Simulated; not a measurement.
# HfC (model cell, started as zinc blende): vibrational entropy S against temperature, fitted and tested on a withheld row

System: HfC (model cell, started as zinc blende), 1 Hf and 1 C in the cell, space group F-43m. Cell as run: a = 3.533, b = 3.533, c = 3.533 Å, angles 60.0, 60.0, 60.0°, 2 atoms. From the study “HfC (model cell, started as zinc blende): from the cell to its phonons”.

Method: DFT PBEsol, scalar-relativistic, plane waves, PAW. Settings shared by all rows: cutoff 420 eV, 12×12×12 k-mesh, 4×4×4 q-mesh, Gaussian occupations, smearing width 0.01 eV. The program's warnings: phonon interpolation lacks quadrupole term. Without the field, the optical modes at Γ form one degenerate level at 558 cm⁻¹. Spin-orbit coupling is left out, which can matter for the heavy elements here. The starting cell was built on a prototype and not taken from a measurement, so the phase need not exist. These are harmonic frequencies at zero temperature: anharmonic shifts, linewidths and thermal expansion are left out.

Harmonic thermodynamic functions per atom, from the density of states. Interpolated from a 4×4×4 q mesh.

Computed values, one withheld:

```csv
temperature (K),vibrational entropy S (J/mol-atom/K)
0,0.00
50,2.63
100,7.86
200,16.46
300,23.47
400,29.28
500,?
600,38.29
700,41.89
800,45.05
900,47.88
1000,50.42
```

**Question.** Fit the rows given and predict the vibrational entropy S at temperature = 500 K.

**Law.** At high temperature the harmonic entropy is S = 3R [ln(T/θ₀) + 1] + b/T², with kθ₀ the geometric mean of ħω, so S − 3R ln T is a straight line in 1/T² (3R = 24.943 J/(mol K), T in K). Only rows from 300 K up are used. In symbols, S − 3R ln T = c0 + c1 (10⁴/T²), with vibrational entropy S in J/mol-atom/K.

**Fit.** Least squares on 7 rows: the means are 0.0371096 for 10⁴/T² and -121.017 for S − 3R ln T; the sums about the means are Sxx = 0.00829651 and Sxy = 0.253342. So c1 = Sxy/Sxx = 30.536 and c0 = -121.017 − c1 × 0.0371096 = -122.151.

```csv
temperature (K),10⁴/T²,S − 3R ln T,computed,fit,computed − fit
300,0.11111,-118.8017,23.47,23.514,-0.044
400,0.0625,-120.1675,29.28,29.205,0.075
600,0.027778,-121.2712,38.29,38.258,0.032
700,0.020408,-121.5162,41.89,41.878,0.012
800,0.015625,-121.6869,45.05,45.063,-0.013
900,0.012346,-121.7949,47.88,47.901,-0.021
1000,0.01,-121.8829,50.42,50.457,-0.037
```

The intercept is 3R (1 − ln θ₀), so θ₀ = exp(1 − c0/3R) = 364 K, or 253 cm⁻¹.

**Prediction.** At temperature = 500 K, 10⁴/T² = 0.04, the fit gives S − 3R ln T = -120.9296, so the law predicts 34.084 J/mol-atom/K. The computed value is 34.15 J/mol-atom/K, 0.066 above the prediction (0.2 % of it). The row lies between fitted rows, so this is an interpolation.

Run time: 4.2 min on 4 threads of Arm Neoverse V2, shared host (DFPT phonons, PBEsol, HfC, 2 atoms, k-mesh 12×12×12, cutoff 420 eV, q-mesh 4×4×4).

[Logs are printed without paths, hosts, clocks, repeated set-up lines and the standing remarks that a program may print on its own settings, such as how far it seeks lower states.]

[Hosts, paths, dates, database ids (printed as entryN), source tags and the programs' standing remarks are cut or masked in the printed files.]
